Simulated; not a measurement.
# Simulated STM of 2 layers of PbS on Ag(100), part 2 of 3

Aim: Tersoff-Hamann images and vacuum spectra of 2 layers of PbS on Ag(100).

Plane-wave DFT, PBE-D3(BJ), built-in PAW (the session's first sound run).

So far, work function, upper face (eV): step 2 (relaxation) 3.62.

## (3) Images and spectra

This step: plane-wave DFT, PBE-D3(BJ), built-in PAW; Tersoff-Hamann images.

In the Tersoff-Hamann model the current follows the density of the states between the Fermi level and the bias, at the tip's place. That density is a faint tail, so the mesh is dense, empty bands are added and converged tightly, and narrow windows give the spectrum.

input.yaml reads:

```yaml
crystal:
  lattice:
    - [4.20021428, 0.0, 0.0]
    - [0.0, 4.20021428, 0.0]
    - [0.0, 0.0, 28.705]
  atoms:
    - { symbol: Ag, position: [0.0, 0.5, 0.2961156593] }
    - { symbol: Ag, position: [0.5, 0.0, 0.2961156593] }
    - { symbol: Ag, position: [0.0, 0.0, 0.3673576032] }
    - { symbol: Ag, position: [0.5, 0.5, 0.3673576032] }
    - { symbol: Ag, position: [0.0, 0.5, 0.4359884398] }
    - { symbol: Ag, position: [0.5, 0.0, 0.4359884398] }
    - { symbol: Ag, position: [0.0, 0.0, 0.5004561935] }
    - { symbol: Ag, position: [0.5, 0.5, 0.5080238236] }
    - { symbol: S, position: [0.5, 0.5, 0.6025080051] }
    - { symbol: Pb, position: [0.0, 0.0, 0.6000450004] }
    - { symbol: S, position: [0.0, 0.0, 0.6957966885] }
    - { symbol: Pb, position: [0.5, 0.5, 0.6987527625] }
kpoints:
  mp_grid: { grid: [14, 14, 1] }
hamiltonian:
  xc: pbe
  dispersion: d3bj
scf:
  occupations: { method: fermi_dirac, width: 0.05 }
  convergence: { dr2_threshold: 1.0e-09 }
  n_extra_bands: 25
efield:
  axis: 3
  dipole_correction: true
  ramp_position: 0.97
  ramp_width: 0.06
output:
  band_densities:
    - { e_range: [-0.05, 0] }
    - { e_range: [-0.4, 0] }
    - { e_range: [-1.2, 0] }
    - { e_range: [0, 0.05] }
    - { e_range: [0, 0.4] }
    - { e_range: [0, 1.2] }
    - { e_range: [-2.0, -1.8] }
    - { e_range: [-1.8, -1.6] }
    - { e_range: [-1.6, -1.4] }
    - { e_range: [-1.4, -1.2] }
    - { e_range: [-1.2, -1.0] }
    - { e_range: [-1.0, -0.8] }
    - { e_range: [-0.8, -0.6] }
    - { e_range: [-0.6, -0.4] }
    - { e_range: [-0.4, -0.2] }
    - { e_range: [-0.2, 0.0] }
    - { e_range: [0.0, 0.2] }
    - { e_range: [0.2, 0.4] }
    - { e_range: [0.4, 0.6] }
    - { e_range: [0.6, 0.8] }
    - { e_range: [0.8, 1.0] }
    - { e_range: [1.0, 1.2] }
    - { e_range: [1.2, 1.4] }
    - { e_range: [1.4, 1.6] }
    - { e_range: [1.6, 1.8] }
    - { e_range: [1.8, 2.0] }
  band_residual_tolerance: 0.0001
  dos: { projected: true, e_range: [-5, 4] }
  write_potential: true
  write_density: true
  volumetric_format: npy
```

Command:

```console
> dft run input.yaml --threads 4 --pin off --max-ram 12288MiB --backend cpu --events-out ev --progress --plain --runs-dir out
```

Numbers of over 12 decimals in the logs are rounded to 6 here.

Output:

```text
[...]
Crystal: 12 atoms, lattice volume = 506.408 Å³
Basis set: ecut = 420 eV, 9739 PW (Γ)
Bands: 121, of which v1, the nominal top of the filled ones, is band 96 counted from 1 (95 counted from 0)
Symmetry: 8 space group operations
[...]
k-points: 36 of 196
[...]
SCF iter   1: F=—  HF=-86346.726724 eV  |F-HF|=—  |Δ(HF+E_count)|=         —  Δρ=1.23e-3  dr2=1.15e-1  ethr=1.77e-3  p=0.055 e·Å  D=1.97e-2 V/Å  ΔV_dip=-0.57 eV  dr2_dipole=2.32e-3  V_vac-E_F(+/−)=3.56/4.13 eV  ⟨swp⟩=6.3  Hψ=17895  notcnv=0  defer=381
[...]
SCF iter  10: F=-86346.728944 eV  HF=-86346.728944 eV  |F-HF|=1.89e-10  |Δ(HF+E_count)|=   1.09e-9  Δρ=2.68e-7  dr2=3.33e-10  ethr=1.00e-12  p=0.058 e·Å  D=2.07e-2 V/Å  ΔV_dip=-0.59 eV  dr2_dipole=1.60e-12  V_vac-E_F(+/−)=3.59/4.19 eV  ⟨swp⟩=17.8  Hψ=22676  notcnv=0
SCF 1 converged in 10 iterations: F = -86346.728944 eV  dr2 = 3.33e-10
[...]
WARN: The output density's exchange-correlation potential varies sharply where the density is thin. Do not read a vacuum level from v_tot or v_xc, or from such a field of the output density. On a cell that repeats whose density bears no net charge and no dipole along the vacuum's axis use v_es (v_loc + v_h of the components); under efield.dipole_correction with no amplitude use v_es + v_field, which holds any externa [...]
SCF converged after 10 iterations
Free energy (F): -86346.728944 eV
[...]
Internal energy: -86346.710614 eV  (E = F + TS)
E sigma→0 (E₀):  -86346.719779 eV
Entropy (-TS):   -0.018330 eV (-1.527 meV/atom)
Fermi energy:    4.447649 eV
Dipole field:    D = 0.020654 V/Å  (p = 0.057801 e·Å, saw-weighted, corrected)
Work function:   Φ+ = 3.5943 eV   Φ− = 4.1872 eV
[...]
--- Band table (eV; the first three rows and the last of 36) ---
  k-point 0: bands = [... 92 lower, 1.8677, 2.2854, 2.9933, 4.6374, 5.8004, 6.5247, 6.5247, 7.3352, ... 21 higher]
  k-point 1: bands = [... 92 lower, 1.9530, 2.3706, 3.0011, 4.6719, 5.8577, 6.1527, 6.6376, 7.3323, ... 21 higher]
  k-point 2: bands = [... 92 lower, 2.1868, 2.5751, 3.0146, 4.7695, 5.3303, 6.0408, 6.8488, 6.9496, ... 21 higher]
  k-point 35: bands = [... 92 lower, 3.6284, 3.8244, 3.8244, 3.8641, 4.4426, 4.4426, 4.5854, 4.6165, ... 21 higher]
--- Band densities, each state counted as filled ---
  window                                       electrons  max residual (eV)  cut levels
  e_range: [-0.05, 0]                           0.142857             3.9e-6           0
  e_range: [-0.4, 0]                            0.918367             3.9e-6           0
  e_range: [-1.2, 0]                            2.918367             3.9e-6           0
  e_range: [0, 0.05]                            0.081633             3.6e-6           0
  e_range: [0, 0.4]                             1.173469             2.9e-5           0
  e_range: [0, 1.2]                             3.989796             4.7e-5           0
  e_range: [-2, -1.8]                           0.816327             1.6e-6           0
  e_range: [-1.8, -1.6]                         0.755102             1.7e-6           0
  e_range: [-1.6, -1.4]                         1.500000             1.6e-6           0
  e_range: [-1.4, -1.2]                         0.979592             1.4e-6           0
  e_range: [-1.2, -1]                           0.571429             2.6e-6           0
  e_range: [-1, -0.8]                           0.500000             1.3e-6           0
  e_range: [-0.8, -0.6]                         0.510204             1.3e-6           0
  e_range: [-0.6, -0.4]                         0.418367             1.3e-6           0
  e_range: [-0.4, -0.2]                         0.285714             1.2e-6           0
  e_range: [-0.2, 0]                            0.632653             3.9e-6           0
  e_range: [0, 0.2]                             0.438776             2.9e-5           0
  e_range: [0.2, 0.4]                           0.734694             2.7e-5           0
  e_range: [0.4, 0.6]                           0.653061             4.4e-5           0
  e_range: [0.6, 0.8]                           0.530612             1.3e-5           0
  e_range: [0.8, 1]                             0.836735             4.7e-5           0
  e_range: [1, 1.2]                             0.795918             4.6e-5           0
  e_range: [1.2, 1.4]                           0.622449             5.0e-5           0
  e_range: [1.4, 1.6]                           1.265306             3.6e-5           0
  e_range: [1.6, 1.8]                           0.948980             4.7e-5           0
  e_range: [1.8, 2]                             1.122449             3.4e-5           0
```

Run time: 2.9 min. Hardware: 4 threads of Arm Neoverse N1, shared host; peak memory 2.9 GiB.

Numbers from this step:

| Property | Result |
| --- | --- |
| energy at zero smearing | -86346.7198 eV |
| work function, upper face | 3.594 eV |
| work function, lower face | 4.187 eV |
| dipole along the normal | 0.05780 e·Å |
| decay constant at -0.05 V | 1.202 Å⁻¹ |
| decay constant at -0.4 V | 1.145 Å⁻¹ |
| decay constant at -1.2 V | 1.148 Å⁻¹ |
| decay constant at +0.05 V | 0.9559 Å⁻¹ |
| decay constant at +0.4 V | 0.8982 Å⁻¹ |
| decay constant at +1.2 V | 0.9038 Å⁻¹ |
| step between the vacuum levels | -0.5929 eV |

Tip height over the top atom over a1 and a2. Constant current at the density 1.751e-03 e/Å^3, sample bias +1.2 V.

Values in Å, 12 rows by 16 columns, each cell a mean:
```
2.22 2.23 2.24 2.26 2.30 2.33 2.37 2.39 2.39 2.38 2.35 2.32 2.28 2.25 2.23 2.22
2.23 2.24 2.27 2.31 2.36 2.41 2.45 2.48 2.48 2.47 2.44 2.39 2.34 2.29 2.26 2.24
2.26 2.28 2.33 2.39 2.46 2.52 2.57 2.60 2.61 2.59 2.55 2.50 2.43 2.36 2.31 2.27
2.30 2.33 2.40 2.47 2.55 2.62 2.67 2.70 2.70 2.69 2.65 2.59 2.52 2.44 2.36 2.31
2.34 2.38 2.45 2.54 2.62 2.69 2.74 2.77 2.78 2.76 2.72 2.66 2.59 2.50 2.42 2.36
2.36 2.40 2.48 2.57 2.65 2.72 2.77 2.80 2.81 2.79 2.75 2.69 2.62 2.53 2.44 2.38
2.36 2.40 2.47 2.56 2.65 2.71 2.76 2.79 2.80 2.78 2.74 2.68 2.61 2.52 2.44 2.37
2.33 2.37 2.43 2.52 2.60 2.67 2.72 2.75 2.75 2.74 2.70 2.64 2.56 2.48 2.40 2.34
2.28 2.31 2.37 2.44 2.52 2.58 2.63 2.66 2.67 2.65 2.61 2.55 2.48 2.41 2.34 2.29
2.25 2.27 2.30 2.36 2.42 2.48 2.53 2.55 2.56 2.54 2.51 2.45 2.39 2.33 2.28 2.25
2.23 2.23 2.25 2.29 2.33 2.37 2.41 2.43 2.44 2.43 2.40 2.35 2.31 2.27 2.24 2.23
2.22 2.22 2.23 2.25 2.28 2.32 2.35 2.37 2.37 2.36 2.34 2.30 2.27 2.24 2.23 2.22
```
Columns: a1 from 0 to 0.967; rows upwards: a2 from 0 to 0.967.

Tip height over the top atom over a1 and a2. Constant current at the density 1.081e-05 e/Å^3, sample bias -0.05 V.

Values in Å, 12 rows by 16 columns, each cell a mean:
```
2.63 2.61 2.56 2.49 2.39 2.28 2.16 2.06 2.04 2.10 2.21 2.33 2.44 2.53 2.59 2.62
2.57 2.56 2.52 2.46 2.40 2.34 2.30 2.27 2.27 2.28 2.31 2.37 2.43 2.49 2.54 2.57
2.46 2.45 2.44 2.43 2.44 2.45 2.48 2.50 2.50 2.49 2.47 2.44 2.43 2.43 2.44 2.46
2.30 2.32 2.36 2.42 2.49 2.56 2.62 2.65 2.66 2.64 2.60 2.53 2.46 2.39 2.34 2.31
2.11 2.17 2.29 2.43 2.55 2.65 2.72 2.76 2.77 2.74 2.69 2.61 2.50 2.37 2.23 2.13
1.97 2.09 2.27 2.44 2.58 2.69 2.76 2.80 2.81 2.79 2.73 2.64 2.52 2.37 2.18 2.02
2.01 2.11 2.28 2.44 2.57 2.68 2.75 2.79 2.80 2.77 2.72 2.63 2.51 2.37 2.20 2.05
2.18 2.23 2.31 2.42 2.53 2.62 2.69 2.72 2.73 2.71 2.66 2.58 2.48 2.37 2.27 2.20
2.37 2.38 2.39 2.42 2.47 2.52 2.57 2.59 2.60 2.58 2.55 2.50 2.44 2.40 2.38 2.37
2.51 2.50 2.47 2.44 2.42 2.41 2.41 2.42 2.42 2.41 2.41 2.41 2.43 2.46 2.48 2.50
2.60 2.58 2.54 2.48 2.39 2.31 2.23 2.18 2.17 2.20 2.26 2.35 2.43 2.51 2.56 2.60
2.64 2.62 2.57 2.50 2.39 2.26 2.13 2.01 1.98 2.06 2.19 2.32 2.44 2.53 2.60 2.63
```
Columns: a1 from 0 to 0.967; rows upwards: a2 from 0 to 0.967.

Tip height over the top atom over a1 and a2. Constant current at the density 4.202e-06 e/Å^3, sample bias -0.4 V.

Values in Å, 12 rows by 16 columns, each cell a mean:
```
3.95 3.95 3.94 3.94 3.94 3.94 3.94 3.94 3.94 3.94 3.94 3.94 3.94 3.94 3.95 3.95
3.94 3.95 3.95 3.95 3.96 3.97 3.97 3.98 3.98 3.98 3.97 3.96 3.96 3.95 3.95 3.94
3.94 3.94 3.96 3.97 3.99 4.01 4.03 4.04 4.04 4.03 4.02 4.00 3.98 3.96 3.95 3.94
3.93 3.94 3.96 3.99 4.02 4.05 4.07 4.09 4.09 4.08 4.06 4.04 4.01 3.98 3.95 3.94
3.93 3.94 3.97 4.01 4.05 4.09 4.11 4.13 4.13 4.12 4.10 4.07 4.03 3.99 3.96 3.93
3.93 3.94 3.98 4.02 4.06 4.10 4.13 4.14 4.15 4.14 4.12 4.08 4.04 4.00 3.96 3.93
3.93 3.94 3.98 4.02 4.06 4.10 4.12 4.14 4.14 4.13 4.11 4.08 4.04 4.00 3.96 3.93
3.93 3.94 3.97 4.00 4.04 4.07 4.10 4.11 4.12 4.11 4.09 4.06 4.02 3.99 3.96 3.93
3.93 3.94 3.96 3.98 4.01 4.04 4.05 4.07 4.07 4.06 4.05 4.02 4.00 3.97 3.95 3.94
3.94 3.94 3.95 3.96 3.98 3.99 4.00 4.01 4.01 4.01 4.00 3.99 3.97 3.96 3.95 3.94
3.95 3.95 3.95 3.95 3.95 3.95 3.96 3.96 3.96 3.96 3.95 3.95 3.95 3.95 3.95 3.95
3.95 3.95 3.94 3.94 3.94 3.93 3.93 3.93 3.93 3.93 3.93 3.93 3.94 3.94 3.95 3.95
```
Columns: a1 from 0 to 0.967; rows upwards: a2 from 0 to 0.967.

Tip height over the top atom over a1 and a2. Constant current at the density 3.336e-04 e/Å^3, sample bias -1.2 V.

Values in Å, 12 rows by 16 columns, each cell a mean:
```
2.48 2.46 2.43 2.39 2.34 2.29 2.25 2.23 2.23 2.24 2.27 2.31 2.36 2.41 2.45 2.47
2.44 2.43 2.41 2.39 2.37 2.36 2.37 2.38 2.38 2.37 2.37 2.36 2.38 2.40 2.42 2.43
2.37 2.37 2.38 2.40 2.44 2.49 2.53 2.55 2.56 2.54 2.51 2.46 2.42 2.39 2.37 2.37
2.29 2.31 2.36 2.44 2.52 2.59 2.65 2.68 2.69 2.67 2.63 2.56 2.48 2.40 2.34 2.30
2.22 2.27 2.37 2.48 2.59 2.68 2.74 2.77 2.78 2.76 2.71 2.64 2.54 2.43 2.32 2.24
2.19 2.26 2.38 2.51 2.62 2.71 2.78 2.81 2.82 2.80 2.75 2.67 2.57 2.45 2.32 2.22
2.20 2.26 2.38 2.50 2.61 2.70 2.77 2.80 2.81 2.79 2.74 2.66 2.56 2.44 2.32 2.22
2.24 2.28 2.37 2.47 2.57 2.65 2.71 2.74 2.75 2.73 2.69 2.61 2.52 2.42 2.32 2.26
2.32 2.33 2.37 2.42 2.49 2.55 2.60 2.63 2.64 2.62 2.58 2.52 2.46 2.39 2.35 2.33
2.40 2.39 2.39 2.39 2.41 2.44 2.47 2.49 2.49 2.48 2.45 2.42 2.40 2.39 2.39 2.39
2.46 2.44 2.42 2.39 2.35 2.33 2.31 2.31 2.31 2.31 2.32 2.34 2.37 2.40 2.43 2.45
2.48 2.47 2.44 2.39 2.33 2.28 2.23 2.20 2.20 2.21 2.25 2.30 2.36 2.41 2.45 2.48
```
Columns: a1 from 0 to 0.967; rows upwards: a2 from 0 to 0.967.

Density over a1 and a2. Constant height 4 Å over the top atom, sample bias -0.05 V.

Ten even steps from '_' (2.33 × 1e-7 e/Å³) to '@' (5.19 × 1e-7 e/Å³), each cell a mean:
```
======------::::......__________________......::::------====
==----------::::::......______________......::::::----------
----------::::::::::......................::::::::::--------
----::::::::::::::::::::::::::::::::::::::::::::::::::::::--
::::::::::::::::------------------------------::::::::::::::
......::::::::------======++++++++++======------::::::::....
........::::::--====++++**************++++====--::::::......
____......::::--==++++**##############**++++==--::::......__
______....::----==++**##%%%%%%@@%%%%%%##**++==----::....____
________..::--==++**####%%@@@@@@@@@@%%####**++==--::..______
________..::--==++**##%%%%@@@@@@@@@@%%%%##**++==--::..______
________..::--==++**##%%%%@@@@@@@@@@%%%%##**++==--::..______
______....::--====++**##%%%%@@@@@@%%%%##**++====--::....____
______....::----==++****####%%%%%%####****++==----::....____
..........::::--====++++**************++++====--::::........
........::::::----======++++++++++++++======----::::::......
::::::::::::::::----------==========----------::::::::::::::
::::::::::::::::::::::::::::::::::::::::::::::::::::::::::::
----------::::::::::::..................::::::::::::--------
------------::::::........__________........::::::----------
======------::::......__________________......::::------====
======------::::......__________________......::::------====
```
Columns: a1 from 0 to 0.967; rows upwards: a2 from 0 to 0.967.

Table of local density of states 4 A over the top atom by energy, zero at the Fermi level; values in e/(Å³ eV):

| energy (eV) | mean over the cell | over S (atom 11) | over Pb (atom 12) |
| --- | --- | --- | --- |
| -1.90 | 6.0e-6 | 6.6e-6 | 9.2e-6 |
| -1.70 | 8.3e-6 | 1.2e-5 | 7.9e-6 |
| -1.50 | 7.5e-6 | 1.2e-5 | 9.6e-6 |
| -1.30 | 1.3e-5 | 5.6e-6 | 3.1e-5 |
| -1.10 | 1.1e-5 | 7.5e-6 | 1.9e-5 |
| -0.90 | 9.6e-6 | 7.8e-6 | 1.4e-5 |
| -0.70 | 1.0e-5 | 9.2e-6 | 1.4e-5 |
| -0.50 | 8.5e-6 | 7.6e-6 | 1.2e-5 |
| -0.30 | 3.9e-6 | 3.4e-6 | 5.9e-6 |
| -0.10 | 1.7e-5 | 1.5e-5 | 2.5e-5 |
| -0.03 | 6.6e-6 | 7.1e-6 | 1.0e-5 |
| 0.03 | 3.0e-6 | 4.2e-6 | 2.1e-6 |
| 0.10 | 8.9e-6 | 8.3e-6 | 1.2e-5 |
| 0.30 | 1.3e-4 | 1.1e-4 | 1.6e-4 |
| 0.50 | 1.2e-4 | 1.1e-4 | 1.5e-4 |
| 0.70 | 7.5e-5 | 6.3e-5 | 9.6e-5 |
| 0.90 | 1.8e-4 | 1.4e-4 | 2.5e-4 |
| 1.10 | 1.6e-4 | 1.2e-4 | 2.0e-4 |
| 1.30 | 1.2e-4 | 9.2e-5 | 1.5e-4 |
| 1.50 | 4.1e-4 | 3.2e-4 | 5.3e-4 |
| 1.70 | 3.4e-4 | 2.3e-4 | 5.0e-4 |
| 1.90 | 7.6e-4 | 4.6e-4 | 0.00119 |

States from -0.05 to 0 eV. Planar mean of the window's density against height over the top atom:

| height over the top atom (Å) | planar mean of the window's density (e/Å³) |
| --- | --- |
| 1.50 | 8.4e-5 |
| 1.75 | 5.2e-5 |
| 2.00 | 3.2e-5 |
| 2.25 | 1.9e-5 |
| 2.50 | 1.1e-5 |
| 2.75 | 6.2e-6 |
| 3.00 | 3.5e-6 |
| 3.25 | 2.0e-6 |
| 3.50 | 1.1e-6 |
| 3.75 | 6.0e-7 |
| 4.00 | 3.3e-7 |
| 4.25 | 1.8e-7 |
| 4.50 | 9.8e-8 |
| 4.75 | 5.3e-8 |
| 5.00 | 2.9e-8 |
| 5.25 | 1.5e-8 |
| 5.50 | 8.4e-9 |
| 5.75 | 4.5e-9 |
| 6.00 | 2.4e-9 |
| 6.25 | 1.3e-9 |
| 6.50 | 7.0e-10 |
| 6.75 | 3.7e-10 |
| 7.00 | 2.0e-10 |

Projected DOS per atom over height of the atomic layer and energy from the Fermi level. Layers: Ag2 Ag2 Ag2 Ag2 PbS PbS from below.

Ten even steps from '0' (0.04 states/eV) to '9' (5.02 states/eV), each cell a mean:
```
000011
000010
000011
000011
000011
000011
000000
000000
000000
000000
000000
000000
000000
000011
000001
000022
221211
987411
955611
845811
766810
565610
```
Columns: height of the atomic layer (Å) from 8.5 to 20.0 (not evenly spaced); rows upwards: energy from the Fermi level (eV) from -4.97 to 3.92.

Band density in the ca plane at fractional y = 0.000, with atoms of Ag and Pb and S within 0.2 Å of it.

Ten steps, logarithmic in the rise over the least value, from '0' (0.00 × 1e-3 Å⁻³) to '9' (5.71 × 1e-3 Å⁻³), each cell a mean:
```
55665479865443344786564234045326754664210000
56665456654444445566665312244214542443210000
66665544444444456666654321233102321222100000
56755544444566656676654311122100000011000000
57965544455689856666654310011100000000000000
58975544455589956666654310011000000000000000
57855544445677756666654310111100000000000000
66655544444444556666654311232101110111100000
66665544444344455666664312244213431332110000
56665477765443444676564223145225653554210000
55665489865443333797454245045326754764310000
```
Columns run along c (16.0 Å, from fractional 0.28 to 0.83 of the cell), rows up along a (4.2 Å). Atoms in or near the plane, at fractional coordinates: Ag at (0.30, 0.50), Ag at (0.37, 0.00), Ag at (0.44, 0.50), Ag at (0.50, 0.00), Pb at (0.60, 0.00), S at (0.70, 0.00).

Band density in the ca plane at fractional y = 0.000, with atoms of Ag and Pb and S within 0.2 Å of it.

Ten steps, logarithmic in the rise over the least value, from '0' (-0.29 × 1e-2 Å⁻³) to '9' (3.88 × 1e-2 Å⁻³), each cell a mean:
```
66665579876665556787665455356546765765544444
66666567766666555666665555566545655555444444
66666566666666666666665545555444544455444444
66766556666677666666665544454444444444444444
68976555666689866666655544444444444444444444
68986555666699865666655544444444444444444444
67866555666688766666655544444444444444444444
66666556666666666666665544555444444444444444
66666566666666656666665545565545554555444444
66665578876666555676665555456546765665544444
66665589976665556897665465056556765765544444
```
Columns run along c (16.0 Å, from fractional 0.28 to 0.83 of the cell), rows up along a (4.2 Å). Atoms in or near the plane, at fractional coordinates: Ag at (0.30, 0.50), Ag at (0.37, 0.00), Ag at (0.44, 0.50), Ag at (0.50, 0.00), Pb at (0.60, 0.00), S at (0.70, 0.00).

Band density in the ca plane at fractional y = 0.000, with atoms of Ag and Pb and S within 0.2 Å of it.

Ten even steps from '0' (-0.02 Å⁻³) to '9' (0.12 Å⁻³), each cell a mean:
```
12211147632221112463221111012112322321111111
22221122222221111222221111122111222211111111
22222122222222222222211111111111111111111111
22221112222233222222211111111111111111111111
24632111222267521222111111111111111111111111
25942111222279521222111111111111111111111111
23421111222245322222111111111111111111111111
22222112222222222222211111111111111111111111
22221122222222112222221111111111222111111111
12221134432221112242221111112112332221111111
12211149832221122584221111012112311321111111
```
Columns run along c (16.0 Å, from fractional 0.28 to 0.83 of the cell), rows up along a (4.2 Å). Atoms in or near the plane, at fractional coordinates: Ag at (0.30, 0.50), Ag at (0.37, 0.00), Ag at (0.44, 0.50), Ag at (0.50, 0.00), Pb at (0.60, 0.00), S at (0.70, 0.00).

By hand: a state at energy E under a flat barrier decays with κ = 0.512 √(barrier in eV) Å⁻¹. For the window at +0.05 V the mean barrier is 3.59 − (+0.03) = 3.57 eV, so κ = 0.97 Å⁻¹ for states at the zone centre; the fit gives 0.96 Å⁻¹. The two agree.

Over the biases and setpoints the corrugation runs from 0.21 to 0.88 Å.

[end of part 2 of 3]

[Logs are printed without paths, hosts, clocks, repeated set-up lines and the standing remarks that a program may print on its own settings, such as how far it seeks lower states.]

[Hosts, paths, dates, database ids (printed as entryN), source tags and the programs' standing remarks are cut or masked in the printed files.]
